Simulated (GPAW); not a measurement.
# puckered SnS monolayer: work function by functional and basis

How far do functional and basis move the work function of puckered SnS monolayer? Where a layer proves gapped, the work function hangs on where the smearing puts the Fermi level, and the band edges take its place.

Main program and level: GPAW 26.7.0; GPAW, PAW setups; layer in a repeated cell with vacuum, relaxation of atoms and in-plane cell, in the first sound run; inputs show where later runs differ.

This is a report of a sequence of runs, with most program output left out.

## (1) The starting structure

The cell holds 4 atoms: 2 Sn and 2 S. Its edges and angles: a = 4.300 Å, b = 4.080 Å, c = 18.638 Å, α = 90.0°, β = 90.0°, γ = 90.0°. Vacuum lies along c.

## (2) Relaxation

The atoms are relaxed first, since the surface dipole, and with it the work function, follows the positions of the outer layers.

File run.py:

```python
import json
import numpy as np
from ase import Atoms
from ase.filters import FrechetCellFilter
from ase.optimize import BFGS
from gpaw import GPAW, PW

slab = Atoms(
    ['Sn', 'S', 'S', 'Sn'],
    positions=[
        [0.25800, 0.00000, 8.00000],
        [1.89200, 2.04000, 8.10000],
        [4.04200, 0.00000, 10.53760],
        [2.40800, 2.04000, 10.63760]],
    cell=[[4.3, 0.0, 0.0], [0.0, 4.08, 0.0], [0.0, 0.0, 18.6376]],
    pbc=[True, True, True])

slab.calc = GPAW(mode=PW(600), xc='PBE', kpts={'size': (7, 7, 1), 'gamma': True},
                 occupations={'name': 'fermi-dirac', 'width': 0.05}, nbands='200%',
                 convergence={'density': 1e-05}, maxiter=200,
                 symmetry={'tolerance': 1e-3}, txt='slab.txt')
result = {}
# The in-plane cell is free; stress needs a cell that repeats along all three vectors
path = []
opt = BFGS(FrechetCellFilter(slab, mask=[1, 1, 0, 0, 0, 1]), maxstep=0.2)
opt.attach(lambda: path.append((slab.get_potential_energy(), slab.positions.tolist(), slab.get_forces().tolist())))
result['relaxed'] = bool(opt.run(fmax=0.02, steps=45))
result['path'] = path
result['cell'] = slab.cell.tolist()
print('in-plane lattice', slab.cell.cellpar().round(4)[[0, 1, 5]])
energy = slab.get_potential_energy()
fermi = slab.calc.get_fermi_level()
v = slab.calc.get_electrostatic_potential().mean((0, 1)) - fermi
n = slab.calc.get_pseudo_density().mean((0, 1))
L = slab.cell[2, 2]
z = np.arange(len(v)) * L / len(v)
low, high = slab.positions[:, 2].min(), slab.positions[:, 2].max()
below, above = np.interp([low - 5.8, high + 5.8], z, v)
slopes = [np.interp(x, z, np.gradient(v, z)) for x in (low - 5.8, high + 5.8)]
eps = np.array([[slab.calc.get_eigenvalues(k, s) for k in range(len(slab.calc.get_ibz_k_points()))]
                for s in range(slab.calc.get_number_of_spins())]) - fermi
top, bottom = eps[eps < 0].max(), eps[eps > 0].min()
dipole = slab.get_dipole_moment()[2]
print(f'energy {energy:.4f} eV, Fermi level {fermi:.4f} eV, dipole {dipole:.5f} e A')
print(f'potential 5.8 A off the faces, from the Fermi level: lower {below:.4f} eV, upper {above:.4f} eV')
print(f'slope of the potential there: lower {slopes[0]:.5f}, upper {slopes[1]:.5f} eV/A')
print(f'nearest levels on the mesh: {top:.4f} and {bottom:.4f} eV')
print('magnetic moment', round(slab.get_magnetic_moment(), 3))
result.update(energy=energy, fermi=fermi, dipole=dipole, below=below, above=above, slopes=slopes, edges=[top, bottom],
              z=z.tolist(), v=v.tolist(), n=n.tolist(), positions=slab.positions.tolist(),
              forces=slab.get_forces(apply_constraint=False).tolist(), moments=slab.get_magnetic_moments().tolist())
json.dump(result, open('result.json', 'w'))
```

Launch:

```
OMP_NUM_THREADS=1 OPENBLAS_NUM_THREADS=1 python run.py
```

Elapsed: 25 min, on 1 thread of Arm Neoverse V2, shared host; peak memory 0.63 GiB.

Numbers from this step:

```
dipole along the normal                    : 1.87e-5 e·Å
levels nearest the Fermi level on the mesh : -0.7701, 0.7677 eV from the Fermi level
```

Table of electrostatic potential energy of an electron (without an applied field's), less the Fermi level, planar mean by z:

```tsv
z (Å)	electrostatic potential energy of an electron (without an applied field's), less the Fermi level, planar mean (eV)
0.0	3.92
0.5	3.92
1.0	3.92
1.5	3.92
2.0	3.92
2.5	3.92
3.0	3.92
3.5	3.92
4.0	3.92
4.5	3.92
5.0	3.91
5.5	3.87
6.0	3.70
6.5	3.04
7.0	0.517
7.5	-7.81
8.0	-18.7
8.5	-9.70
9.0	0.153
9.5	1.14
10.0	-5.81
10.5	-18.8
11.0	-11.3
11.5	-0.992
12.0	2.65
12.5	3.60
13.0	3.84
13.5	3.90
14.0	3.92
14.5	3.92
15.0	3.92
15.5	3.92
16.0	3.92
16.5	3.92
17.0	3.92
17.5	3.92
18.0	3.92
18.5	3.92
```

Pseudo valence density, planar mean against z:

```tsv
z (Å)	pseudo valence density, planar mean (e/Å³)
4.0	3.8e-5
4.5	1.5e-4
5.0	5.9e-4
5.5	0.00236
6.0	0.00946
6.5	0.0367
7.0	0.138
7.5	0.543
8.0	0.941
8.5	0.403
9.0	0.188
9.5	0.160
10.0	0.325
10.5	0.779
11.0	0.751
11.5	0.199
12.0	0.0530
12.5	0.0139
13.0	0.00349
13.5	8.7e-4
14.0	2.2e-4
14.5	5.4e-5
```

The relaxation lowered the energy of the cell by 0.153 eV (energies extrapolated to zero smearing; the optimiser's log prints free energies). The largest force left on a free atom is 0.013 eV/Å.

## (3) The slab's potential

With the geometry fixed, the planar mean of the potential gives the vacuum level on each side.

This step: GPAW, PAW setups; slab in vacuum (GPAW 26.7.0).

The cell differs from the one that the last finished run ended in (c 18.638 → 18.860 Å).

run.py, as its differences from that of step 2:

```diff
@@ -3,4 +3,2 @@
 from ase import Atoms
-from ase.filters import FrechetCellFilter
-from ase.optimize import BFGS
 from gpaw import GPAW, PW
@@ -10,22 +8,15 @@
     positions=[
-        [0.25800, 0.00000, 8.00000],
-        [1.89200, 2.04000, 8.10000],
-        [4.04200, 0.00000, 10.53760],
-        [2.40800, 2.04000, 10.63760]],
-    cell=[[4.3, 0.0, 0.0], [0.0, 4.08, 0.0], [0.0, 0.0, 18.6376]],
-    pbc=[True, True, True])
+        [0.17602, -0.00000, 8.00000],
+        [1.98305, 2.03388, 8.29525],
+        [4.14209, 0.00000, 10.56503],
+        [2.33504, 2.03388, 10.86027]],
+    cell=[[4.31806, -0.0, 0.0], [0.0, 4.06775, 0.0], [0.0, 0.0, 18.8603]],
+    pbc=[True, True, False])
 
-slab.calc = GPAW(mode=PW(600), xc='PBE', kpts={'size': (7, 7, 1), 'gamma': True},
+slab.calc = GPAW(mode=PW(400), xc='PBE', kpts={'size': (7, 7, 1), 'gamma': True},
                  occupations={'name': 'fermi-dirac', 'width': 0.05}, nbands='200%',
                  convergence={'density': 1e-05}, maxiter=200,
+                 poissonsolver={'dipolelayer': 'xy'},
                  symmetry={'tolerance': 1e-3}, txt='slab.txt')
 result = {}
-# The in-plane cell is free; stress needs a cell that repeats along all three vectors
-path = []
-opt = BFGS(FrechetCellFilter(slab, mask=[1, 1, 0, 0, 0, 1]), maxstep=0.2)
-opt.attach(lambda: path.append((slab.get_potential_energy(), slab.positions.tolist(), slab.get_forces().tolist())))
-result['relaxed'] = bool(opt.run(fmax=0.02, steps=45))
-result['path'] = path
-result['cell'] = slab.cell.tolist()
-print('in-plane lattice', slab.cell.cellpar().round(4)[[0, 1, 5]])
 energy = slab.get_potential_energy()
```

The job ended after 48 s (1 thread; peak memory 0.27 GiB).

This step gave:

| Quantity | Value |
| --- | --- |
| dipole along the normal | 3.14e-5 e·Å |
| levels nearest the Fermi level on the mesh | -0.7717, 0.7695 eV from the Fermi level |
| upper work function | 3.922 eV |
| lower work function | 3.922 eV |
| upper ionisation energy | 4.694 eV |

Table of electrostatic potential energy of an electron (without an applied field's), less the Fermi level, planar mean by z:

z (Å), electrostatic potential energy of an electron (without an applied field's), less the Fermi level, planar mean (eV) and a bar from the least value:
```
        0        3.9 ##############################
        1        3.9 ##############################
        2        3.9 ##############################
        3        3.9 ##############################
        4        3.9 ##############################
        5        3.9 ##############################
        6        3.8 ##############################
        7        1.4 ##########################
        8      -17.1 
        9       -1.1 #######################
       10       -3.4 ####################
       11      -14.1 ####
       12        2.2 ############################
       13        3.8 ##############################
       14        3.9 ##############################
       15        3.9 ##############################
       16        3.9 ##############################
       17        3.9 ##############################
       18        3.9 ##############################
```

Pseudo valence density, planar mean against z:

```tsv
z (Å)	pseudo valence density, planar mean (e/Å³)
0.00	0
0.63	0
1.26	0
1.89	0
2.51	0
3.14	2.8e-6
3.77	1.5e-5
4.40	8.2e-5
5.24	8.3e-4
5.87	0.00474
6.50	0.0265
7.12	0.140
7.75	0.766
8.38	0.591
9.01	0.215
9.64	0.164
10.27	0.412
10.90	1.02
11.53	0.243
12.15	0.0461
12.78	0.00844
13.41	0.00148
14.25	1.5e-4
14.88	2.6e-5
15.51	4.8e-6
16.14	1.1e-6
16.76	0
17.39	0
18.02	0
18.65	0
```

The layer is gapped, so the Fermi level lies somewhere inside the gap, set by smearing and numerics, and these work functions are no property of the material; the band edges below the vacuum level are. The potential is flat to 5.3e-5 eV/Å where it is read, so the vacuum is wide enough.

## (4) Self-consistent run: xc = "LDA"

The same geometry under LDA, to see how far the functional moves the levels against the vacuum.

run.py, as its differences from that of step 3:

```diff
@@ -15,3 +15,3 @@
 
-slab.calc = GPAW(mode=PW(400), xc='PBE', kpts={'size': (7, 7, 1), 'gamma': True},
+slab.calc = GPAW(mode=PW(400), xc='LDA', kpts={'size': (7, 7, 1), 'gamma': True},
                  occupations={'name': 'fermi-dirac', 'width': 0.05}, nbands='200%',
```

Wall time 49 s (1 thread); peak memory 0.27 GiB.

This step gave:

| Item | Value |
| --- | --- |
| dipole along the normal | 3.27e-5 e·Å |
| levels nearest the Fermi level on the mesh | -0.7241, 0.7188 eV from the Fermi level |
| upper work function | 4.227 eV |
| lower work function | 4.227 eV |
| upper ionisation energy | 4.951 eV |

Table of electrostatic potential energy of an electron (without an applied field's), less the Fermi level, planar mean by z:

```tsv
z (Å)	electrostatic potential energy of an electron (without an applied field's), less the Fermi level, planar mean (eV)
0.0	4.23
0.5	4.23
1.0	4.23
1.5	4.23
2.0	4.23
2.5	4.23
3.0	4.23
3.5	4.23
4.0	4.23
4.5	4.23
5.0	4.22
5.5	4.19
6.0	4.07
6.5	3.60
7.0	1.72
7.5	-4.97
8.0	-16.8
8.5	-12.9
9.0	-0.724
9.5	1.85
10.0	-3.03
10.5	-16.7
11.0	-13.8
11.5	-2.31
12.0	2.51
12.5	3.80
13.0	4.12
13.5	4.20
14.0	4.22
14.5	4.23
15.0	4.23
15.5	4.23
16.0	4.23
16.5	4.23
17.0	4.23
17.5	4.23
18.0	4.23
18.5	4.23
```

Table of pseudo valence density, planar mean by z:

```tsv
z (Å)	pseudo valence density, planar mean (e/Å³)
0.00	0
0.42	0
1.05	0
1.47	0
2.10	0
2.51	0
2.93	1.3e-6
3.56	7.0e-6
3.98	2.2e-5
4.61	1.3e-4
5.03	4.3e-4
5.45	0.00143
6.08	0.00839
6.50	0.0264
7.12	0.140
7.54	0.438
7.96	1.01
8.59	0.413
9.01	0.215
9.64	0.163
10.06	0.300
10.69	0.888
11.11	0.765
11.53	0.243
12.15	0.0460
12.57	0.0149
13.20	0.00259
13.62	7.9e-4
14.04	2.4e-4
14.67	4.0e-5
15.09	1.2e-5
15.72	2.3e-6
16.14	0
16.56	0
17.18	0
17.60	0
18.23	0
18.65	0
```

Force by atom:

```tsv
atom	x (eV/Å)	y (eV/Å)	z (eV/Å)	size
Sn1	0.104	0.000	0.411	0.424
S2	-0.104	0.000	0.228	0.251
S3	-0.104	0.000	-0.228	0.251
Sn4	0.104	0.000	-0.411	0.424
```

The highest filled level lies 0.724 eV under the Fermi level, so the ionisation energy from the upper face is 4.227 + 0.724 = 4.951 eV, against 4.694 eV in the base run.

## (5) Self-consistent run: xc = "vdW-DF2"

The same geometry under vdW-DF2, to see how far the functional moves the levels against the vacuum (the van der Waals functionals take revPBE setups).

run.py, as its differences from that of step 4:

```diff
@@ -15,3 +15,3 @@
 
-slab.calc = GPAW(mode=PW(400), xc='LDA', kpts={'size': (7, 7, 1), 'gamma': True},
+slab.calc = GPAW(mode=PW(400), xc='vdW-DF2', kpts={'size': (7, 7, 1), 'gamma': True},
                  occupations={'name': 'fermi-dirac', 'width': 0.05}, nbands='200%',
```

The job ended after 58 s (1 thread; peak memory 0.45 GiB).

This step gave:

| Quantity | Value |
| --- | --- |
| dipole along the normal | 2.50e-5 e·Å |
| levels nearest the Fermi level on the mesh | -0.7944, 0.7672 eV from the Fermi level |
| upper work function | 4.210 eV |
| lower work function | 4.210 eV |
| upper ionisation energy | 5.005 eV |

The electrostatic potential energy of an electron (without an applied field's), less the Fermi level, planar mean by z:

```tsv
z (Å)	electrostatic potential energy of an electron (without an applied field's), less the Fermi level, planar mean (eV)
0	4.21
1	4.21
2	4.21
3	4.21
4	4.21
5	4.20
6	4.01
7	1.50
8	-17.0
9	-1.19
10	-3.46
11	-14.0
12	2.32
13	4.07
14	4.20
15	4.21
16	4.21
17	4.21
18	4.21
```

The highest filled level lies 0.794 eV under the Fermi level, so the ionisation energy from the upper face is 4.210 + 0.794 = 5.005 eV, against 4.694 eV in the base run.

## (6) Self-consistent run: xc = "revPBE"

The same geometry under revPBE, to see how far the functional moves the levels against the vacuum.

run.py, as its differences from that of step 5:

```diff
@@ -15,3 +15,3 @@
 
-slab.calc = GPAW(mode=PW(400), xc='vdW-DF2', kpts={'size': (7, 7, 1), 'gamma': True},
+slab.calc = GPAW(mode=PW(400), xc='revPBE', kpts={'size': (7, 7, 1), 'gamma': True},
                  occupations={'name': 'fermi-dirac', 'width': 0.05}, nbands='200%',
```

The job ended after 50 s (1 thread; peak memory 0.27 GiB).

This step gave:

- dipole along the normal: 2.29e-5 e·Å
- levels nearest the Fermi level on the mesh: -0.7956, 0.7948 eV from the Fermi level
- upper work function: 3.803 eV
- lower work function: 3.803 eV
- upper ionisation energy: 4.598 eV

The highest filled level lies 0.796 eV under the Fermi level, so the ionisation energy from the upper face is 3.803 + 0.796 = 4.598 eV, against 4.694 eV in the base run.

## (7) Self-consistent run: xc = "RPBE"

The same geometry under RPBE, to see how far the functional moves the levels against the vacuum.

run.py, as its differences from that of step 6:

```diff
@@ -15,3 +15,3 @@
 
-slab.calc = GPAW(mode=PW(400), xc='revPBE', kpts={'size': (7, 7, 1), 'gamma': True},
+slab.calc = GPAW(mode=PW(400), xc='RPBE', kpts={'size': (7, 7, 1), 'gamma': True},
                  occupations={'name': 'fermi-dirac', 'width': 0.05}, nbands='200%',
```

Run time: 50 s. Hardware: 1 thread; peak memory 0.27 GiB.

This step gave:

| Property | Result |
| --- | --- |
| dipole along the normal | 2.32e-5 e·Å |
| levels nearest the Fermi level on the mesh | -0.8031, 0.8031 eV from the Fermi level |
| upper work function | 3.791 eV |
| lower work function | 3.791 eV |
| upper ionisation energy | 4.594 eV |

The highest filled level lies 0.803 eV under the Fermi level, so the ionisation energy from the upper face is 3.791 + 0.803 = 4.594 eV, against 4.694 eV in the base run.

## (8) OptPBE vdW: xc = "optPBE-vdW"

The same geometry under optPBE-vdW, to see how far the functional moves the levels against the vacuum (the van der Waals functionals take revPBE setups).

run.py, as its differences from that of step 7:

```diff
@@ -15,3 +15,3 @@
 
-slab.calc = GPAW(mode=PW(400), xc='RPBE', kpts={'size': (7, 7, 1), 'gamma': True},
+slab.calc = GPAW(mode=PW(400), xc='optPBE-vdW', kpts={'size': (7, 7, 1), 'gamma': True},
                  occupations={'name': 'fermi-dirac', 'width': 0.05}, nbands='200%',
```

Wall time 60 s (1 thread); peak memory 0.45 GiB.

Numbers from this step:

* dipole along the normal: 2.17e-5 e·Å
* levels nearest the Fermi level on the mesh: -0.8035, 0.8163 eV from the Fermi level
* upper work function: 4.075 eV
* lower work function: 4.075 eV
* upper ionisation energy: 4.879 eV

The highest filled level lies 0.804 eV under the Fermi level, so the ionisation energy from the upper face is 4.075 + 0.804 = 4.879 eV, against 4.694 eV in the base run.

## (9) Real-space grid: mode = "fd"

A real-space grid is a second complete basis, so it checks the plane-wave result.

run.py, as its differences from that of step 8:

```diff
@@ -3,3 +3,3 @@
 from ase import Atoms
-from gpaw import GPAW, PW
+from gpaw import GPAW
 
@@ -15,3 +15,3 @@
 
-slab.calc = GPAW(mode=PW(400), xc='optPBE-vdW', kpts={'size': (7, 7, 1), 'gamma': True},
+slab.calc = GPAW(mode='fd', h=0.18, xc='PBE', kpts={'size': (7, 7, 1), 'gamma': True},
                  occupations={'name': 'fermi-dirac', 'width': 0.05}, nbands='200%',
```

The job ended after 4.7 min (1 thread; peak memory 1.1 GiB).

This step gave:

```
dipole along the normal                    : -6.03e-7 e·Å
levels nearest the Fermi level on the mesh : -0.7695, 0.7677 eV from the Fermi level
upper work function                        : 3.924 eV
lower work function                        : 3.924 eV
upper ionisation energy                    : 4.693 eV
```

The highest filled level lies 0.769 eV under the Fermi level, so the ionisation energy from the upper face is 3.924 + 0.769 = 4.693 eV, against 4.694 eV in the base run.

(Continued in part 2 of 2.)

[Logs are printed without paths, hosts, clocks, repeated set-up lines and the standing remarks that a program may print on its own settings, such as how far it seeks lower states.]

[Hosts, paths, dates, database ids (printed as entryN), source tags and the programs' standing remarks are cut or masked in the printed files.]
